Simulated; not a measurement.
# SiTe2 monolayer (1T): phonon inputs changed, part 2 of 2

Wanted: the effect of changed and faulty phonon settings on SiTe2 monolayer (1T).

DFT LDA, scalar-relativistic, plane waves, PAW.

So far, highest frequency on the path or at a solved wavevector (cm⁻¹): step 3 (response at finite wavevector) 317.

**5. Test: first element's mass doubled**

The change under test: first element's mass doubled. Force constants stay, and frequencies scale with the masses. Against the base run the input also has a 2×2×1 q mesh.

Contents of input.yaml:

```yaml
crystal:
  lattice:
    - [3.7138829999, 0.0, 0.0]
    - [-1.8569415, 3.2163170246, 0.0]
    - [0.0, 0.0, 30.424]
  atoms:
    - { symbol: Si, position: [0.0, 0.0, 0.328687878] }
    - { symbol: Te, position: [0.3333333333, 0.6666666667, 0.3816221791] }
    - { symbol: Te, position: [0.6666666667, 0.3333333333, 0.2757535769] }
  periodic: [true, true, false]
kpoints:
  mp_grid: { grid: [18, 18, 1] }
hamiltonian:
  xc: lda
scf:
  occupations: { method: methfessel_paxton, width: 0.15 }
output:
  eigenvalues: true
phonons:
  method: dfpt
  qmesh: [2, 2, 1]
  temperatures: { t_max: 1000, t_step: 50 }
  qpath:
    path:
      - [0.0, 0.0, 0.0]
      - [0.5, 0.0, 0.0]
      - [0.33333333, 0.33333333, 0.0]
      - [0.0, 0.0, 0.0]
    npoints: 10
  masses: [{ species: Si, mass: 56.17 }]
```

The run is started by

```console
$ dft run input.yaml --threads 8 --pin off --max-ram 14336MiB --backend cpu --events-out ev --progress --plain --runs-dir out
```

Numbers of over 12 decimals in the logs are rounded to 6 here.

Output:

```text
[...]
Crystal: 3 atoms, lattice volume = 363.415 Å³
Basis set: ecut = 420 eV, 7109 PW (Γ), exchange–correlation on 50×50×432 points (8 copies of the dense FFT grid, shifted against one another)
Bands: 22, of which v1, the nominal top of the filled ones, is band 18 counted from 1 (17 counted from 0)
Symmetry: 12 space group operations
k-points: 37 of 324 (irreducible under 6 space group operations, time reversal used)
[...]
SCF iter   1: F=—  HF=-14262.823123 eV  |F-HF|=—  |Δ(HF+E_count)|=         —  Δρ=2.17e-3  dr2=1.16e-2  ethr=1.77e-3  ⟨swp⟩=14.0  Hψ=6662  notcnv=0
[...]
SCF iter   9: F=-14262.820696 eV  HF=-14262.820696 eV  |F-HF|=6.91e-11  |Δ(HF+E_count)|=   2.57e-9  S|Δr|=    0.00e0  Δρ=2.04e-8  dr2=1.17e-12  ethr=1.00e-12  ⟨swp⟩=14.3  Hψ=6558  notcnv=0
SCF 1 converged in 9 iterations: F = -14262.820696 eV  dr2 = 1.17e-12
[...]
SCF converged after 9 iterations
[...]
Free energy (F): -14262.820696 eV
[...]
Internal energy: -14262.821512 eV  (E = F + TS)
E sigma→0 (E₀):  -14262.820900 eV
Entropy (-TS):   0.000817 eV (0.272 meV/atom)
Fermi energy:    -4.996782 eV
[...]
--- Band table (eV; the first three rows and the last of 37) ---
  k-point 0: bands = [... 14 lower, -5.5065, -5.5065, -4.9160, -4.9160, -3.4892, -1.7637, -1.6104, -1.6104]
  k-point 1: bands = [... 14 lower, -6.0362, -5.7170, -5.1381, -4.8029, -3.1662, -1.7946 (-1.7946°), -1.5623, -1.4446]
  k-point 2: bands = [... 14 lower, -6.9421, -6.1047, -5.7547, -4.7053, -2.8519, -1.9894, -1.4017, -0.8880]
  k-point 36: bands = [... 14 lower, -9.6899, -9.5343, -6.5332, -6.5332, -4.4330, -0.9579, -0.9579, -0.4117]
  ° read free of the cell's end (the report's vacuum.weakly_bound_levels)
[...]
ASR residual: 3.622e-5 → 0.000e0 eV/Å²; symmetrization residual: 1.655e-5 eV/Å²
[...]
ASR residual per site (eV/Å²): 3.62e-5 8.14e-6 1.02e-5
  Γ frequencies (cm⁻¹): 0.00 0.00 0.00 83.98 83.98 149.81 151.30 151.30 223.51
--- Phonons (arbitrary-q DFPT): 2 irreducible q on the 2×2×1 mesh ---
[...]
interpolated dispersion: 31 rows × 9 modes
[...]
zero-point energy: 0.067206 eV/cell   skipped modes (ω ≤ 0): 5, of them read as no rigid motion or as one in doubt: 2 (3.000e-2 modes/cell left out, lowest -2.13 cm⁻¹)   left out of the sums: 4.17e-3 of the cell's modes: C_V's classical limit lies that fraction below 3 k_B per atom; for a crystal, a wire or a layer, F and S can be off by more, and a phonons.interpolated_qmesh denser along its periods is the remedy for the sampling
```

It took 2.5 min on 8 threads of Arm Neoverse V1, shared host; peak memory 2.2 GiB; 19 min of CPU time.

This step gave:

```
sum-rule residual before enforcement                    : 3.62e-5 eV/Å²
lowest frequency on the path                            : -3.157 cm⁻¹
highest frequency on the path or at a solved wavevector : 228.4 cm⁻¹
highest optical mode at the zone centre (no LO-TO term) : 223.5 cm⁻¹
lowest mode on the q mesh (acoustic modes at Γ apart)   : 53.02 cm⁻¹
```

Frequencies (cm⁻¹) solved at each irreducible wavevector; negative means imaginary. Frequencies by wavevector, by row:

```csv
q in reciprocal lattice units,star,mode 1,mode 2,mode 3,mode 4,mode 5,mode 6,mode 7,mode 8,mode 9
0 0 0,1,0,0,0,84,84,149.8,151.3,151.3,223.5
0 -0.5 0,3,53,63.5,86.2,102.6,114.5,123.7,176.1,185.7,228.4
```

With first element's mass doubled the lowest optical mode at Γ goes from 84.0 to 84.0 cm⁻¹ and the highest from 301.5 to 223.5 cm⁻¹.

**6. Test: a typed displacement of 0.01 Å**

The change under test: a typed displacement of 0.01 Å. A short step drowns in force noise and a long one picks up anharmonic terms. Against the base run the input also has finite displacements, to which this key belongs, in place of linear response, in a 2×2×1 supercell.

input.yaml, as its differences from that of step 5:

```diff
@@ -19,4 +19,4 @@
 phonons:
-  method: dfpt
-  qmesh: [2, 2, 1]
+  method: fd
+  supercell: [2, 2, 1]
   temperatures: { t_max: 1000, t_step: 50 }
@@ -29,2 +29,2 @@
     npoints: 10
-  masses: [{ species: Si, mass: 56.17 }]
+  amplitude: 0.01
```

Output:

```text
[...]
Crystal: 12 atoms, lattice volume = 1453.662 Å³
Basis set: ecut = 420 eV, 28445 PW (Γ)
Bands: 88, of which v1, the nominal top of the filled ones, is band 72 counted from 1 (71 counted from 0)
Symmetry: 48 space group operations
k-points: 12 of 81
[...]
SCF iter   1: F=—  HF=-57051.282904 eV  |F-HF|=—  |Δ(HF+E_count)|=         —  Δρ=1.38e-7  dr2=2.34e-10  ethr=6.94e-12  ⟨swp⟩=3.3  Hψ=2677  notcnv=0
[...]
SCF iter   2: F=-57051.282904 eV  HF=-57051.282904 eV  |F-HF|=0.00e0  |Δ(HF+E_count)|=  8.00e-10  S|Δr|=    0.00e0  Δρ=4.31e-8  dr2=3.67e-11  ethr=1.00e-12  ⟨swp⟩=5.8  Hψ=4145  notcnv=0
SCF 1 converged in 2 iterations: F = -57051.282904 eV  dr2 = 3.67e-11
[...]
Symmetry: 6 space group operations
k-points: 12 of 81 (time reversal used)
iter 1 solved again at ethr=7.57e-8 eV; its pass at ethr=3.10e-3 eV (dr2=1.09e-4 eV) is discarded
[...]
SCF iter   7: F=-57051.282572 eV  HF=-57051.282572 eV  |F-HF|=1.16e-10  |Δ(HF+E_count)|=   2.15e-9  S|Δr|=    0.00e0  Δρ=3.76e-8  dr2=5.11e-11  ethr=1.00e-12  ⟨swp⟩=5.2  Hψ=5673  notcnv=0
SCF 2 converged in 7 iterations: F = -57051.282572 eV  dr2 = 5.11e-11
[...]
SCF iter   5: F=-57051.282572 eV  HF=-57051.282572 eV  |F-HF|=8.00e-11  |Δ(HF+E_count)|=  1.67e-10  S|Δr|=    0.00e0  Δρ=9.75e-9  dr2=5.12e-12  ethr=1.00e-12  ⟨swp⟩=6.0  Hψ=3872  notcnv=0
SCF 3 converged in 5 iterations: F = -57051.282572 eV  dr2 = 5.12e-12
Symmetry: 2 space group operations
k-points: 25 of 81 (time reversal used)
[...]
SCF iter   7: F=-57051.282569 eV  HF=-57051.282569 eV  |F-HF|=2.84e-10  |Δ(HF+E_count)|=   1.53e-9  S|Δr|=    0.00e0  Δρ=6.45e-8  dr2=7.26e-11  ethr=1.00e-12  ⟨swp⟩=5.8  Hψ=12103  notcnv=0
SCF 4 converged in 7 iterations: F = -57051.282569 eV  dr2 = 7.26e-11
[...]
SCF iter   7: F=-57051.282656 eV  HF=-57051.282656 eV  |F-HF|=1.02e-10  |Δ(HF+E_count)|=   1.73e-9  S|Δr|=    0.00e0  Δρ=5.56e-8  dr2=7.67e-11  ethr=1.00e-12  ⟨swp⟩=5.5  Hψ=12127  notcnv=0
SCF 5 converged in 7 iterations: F = -57051.282656 eV  dr2 = 7.67e-11
[...]
SCF iter   5: F=-57051.282650 eV  HF=-57051.282650 eV  |F-HF|=2.18e-11  |Δ(HF+E_count)|=  7.28e-11  S|Δr|=    0.00e0  Δρ=2.75e-8  dr2=3.32e-11  ethr=1.00e-12  ⟨swp⟩=7.1  Hψ=9762  notcnv=0
SCF 6 converged in 5 iterations: F = -57051.282650 eV  dr2 = 3.32e-11
SCF converged after 2 iterations
[...]
Free energy (F): -57051.282904 eV
[...]
Internal energy: -57051.286171 eV  (E = F + TS)
E sigma→0 (E₀):  -57051.283721 eV
Entropy (-TS):   0.003267 eV (0.272 meV/atom)
Fermi energy:    -4.996752 eV
[...]
--- Forces (eV/Å), atoms counted from 1 ---
  atom   1  Si     0.00000000     0.00000000     0.00000000
  atom   2  Te     0.00000000     0.00000000    -0.00001709
  atom   3  Te     0.00000000    -0.00000000     0.00001709
  atom   4  Si     0.00000000    -0.00000000     0.00000000
  atom   5  Te     0.00000000     0.00000000    -0.00001709
  atom   6  Te    -0.00000000    -0.00000000     0.00001709
  atom   7  Si     0.00000000    -0.00000000     0.00000000
  atom   8  Te     0.00000000     0.00000000    -0.00001709
  atom   9  Te    -0.00000000    -0.00000000     0.00001709
  atom  10  Si     0.00000000     0.00000000    -0.00000000
  atom  11  Te     0.00000000     0.00000000    -0.00001709
  atom  12  Te    -0.00000000    -0.00000000     0.00001709
  max |Σ_I F_I| component: 4.05e-18 eV/Å
--- Band table (eV; the first three rows and the last of 12) ---
  k-point 0: bands = [... 68 lower, -5.5065, -5.5065, -5.4901, -5.4901, -5.4901, -4.9159, -4.9159, -3.4891, ... 12 higher]
  k-point 1: bands = [... 68 lower, -5.7170, -5.5046, -5.4524, -5.2201, -5.2201, -5.1380, -4.8029, -3.1662, ... 12 higher]
  k-point 2: bands = [... 68 lower, -6.0585, -5.7546, -5.4111, -5.2795, -4.7053, -4.6822, -4.6822, -2.8519, ... 12 higher]
  k-point 11: bands = [... 68 lower, -6.5201, -5.9012, -5.9012, -5.9012, -4.4329, -3.2609, -3.2609, -3.2609, ... 12 higher]
  ° read free of the cell's end (the report's vacuum.weakly_bound_levels)
--- Phonons: 5 displaced members + reference (amplitude 0.01 Å, Σ member SCF iterations 31) ---
  symmetry images taken by strict's conditions (phonons.symmetry_images: auto; settled by the asymmetry read); asymmetry of the core-correction force 2.4e-6 eV/Å at the most on a site, 1.9e-5 eV/Å summed over every site of the supercell
  ASR residual: 1.234e-2 → 0.000e0 eV/Å²; symmetrization residual: 2.787e-4 eV/Å²
  largest component of a force at the reference: 1.7e-5 eV/Å
  ASR residual per site (eV/Å²): 1.23e-2 1.07e-2 1.07e-2
  Γ frequencies (cm⁻¹): 0.00 0.00 0.00 83.98 83.98 149.81 204.13 204.13 301.52
[...]
```

Wall time 2.6 min (8 threads); peak memory 5.9 GiB; 20 min of CPU time.

Numbers from this step:

```
atoms in the supercell                                  : 12
sum-rule residual before enforcement                    : 0.01234 eV/Å²
lowest frequency on the path                            : -3.316 cm⁻¹
highest frequency on the path or at a solved wavevector : 316.5 cm⁻¹
highest optical mode at the zone centre (no LO-TO term) : 301.5 cm⁻¹
```

Patterns of degenerate modes are one choice out of their space. The modes at Γ (shares of kinetic energy by element, %):

```csv
mode,frequency (cm⁻¹),symmetry,Si %,Te %
1,0.0,acoustic,10,90
2,0.0,acoustic,10,90
3,0.0,acoustic,10,90
4,84.0,Eg,0,100
5,84.0,Eg,0,100
6,149.8,A1g,0,100
7,204.1,Eu,90,10
8,204.1,Eu,90,10
9,301.5,A2u,90,10
```

With finite displacements and a typed displacement of 0.01 Å in place of linear response, the modes at Γ move by less than 0.1 cm⁻¹.

**7. Outcome**

```
highest optical mode at the zone centre (no LO-TO term), base                           : 302 cm⁻¹
lowest optical zone-centre mode, base                                                   : 84.0 cm⁻¹
highest optical mode at the zone centre (no LO-TO term), first element's mass doubled   : 224 cm⁻¹
lowest optical zone-centre mode, first element's mass doubled                           : 84.0 cm⁻¹
highest optical mode at the zone centre (no LO-TO term), a typed displacement of 0.01 Å : 302 cm⁻¹
lowest optical zone-centre mode, a typed displacement of 0.01 Å                         : 84.0 cm⁻¹
```

In words: Of the tests that ran, the largest move (114.0 cm⁻¹) comes with a larger cell. With a larger cell the modes at Γ move by up to 114.0 cm⁻¹, and the result is not to be trusted. With first element's mass doubled the lowest optical mode at Γ goes from 84.0 to 84.0 cm⁻¹ and the highest from 301.5 to 223.5 cm⁻¹. With finite displacements and a typed displacement of 0.01 Å in place of linear response, the modes at Γ move by less than 0.1 cm⁻¹. With no gap, or one that is small against the smearing, the frequencies hang on the k mesh and the smearing, most of all near Kohn anomalies. In a sheet or slab the interpolated bending branch near Γ is rough, since the rotational sum rule isn't imposed. A semilocal functional can close a gap that the real compound would have, so the metallic treatment may be an artefact of the level. Spin-orbit coupling is left out, which can matter for the heavy elements here. A phonon run warned that its eigensolver left some bands unconverged in a pass. The starting cell was built on a prototype and not taken from a measurement. These are harmonic frequencies at zero temperature: anharmonic shifts, linewidths and thermal expansion are left out.

[Logs are printed without paths, hosts, clocks, repeated set-up lines and the standing remarks that a program may print on its own settings, such as how far it seeks lower states.]

[Hosts, paths, dates, database ids (printed as entryN), source tags and the programs' standing remarks are cut or masked in the printed files.]
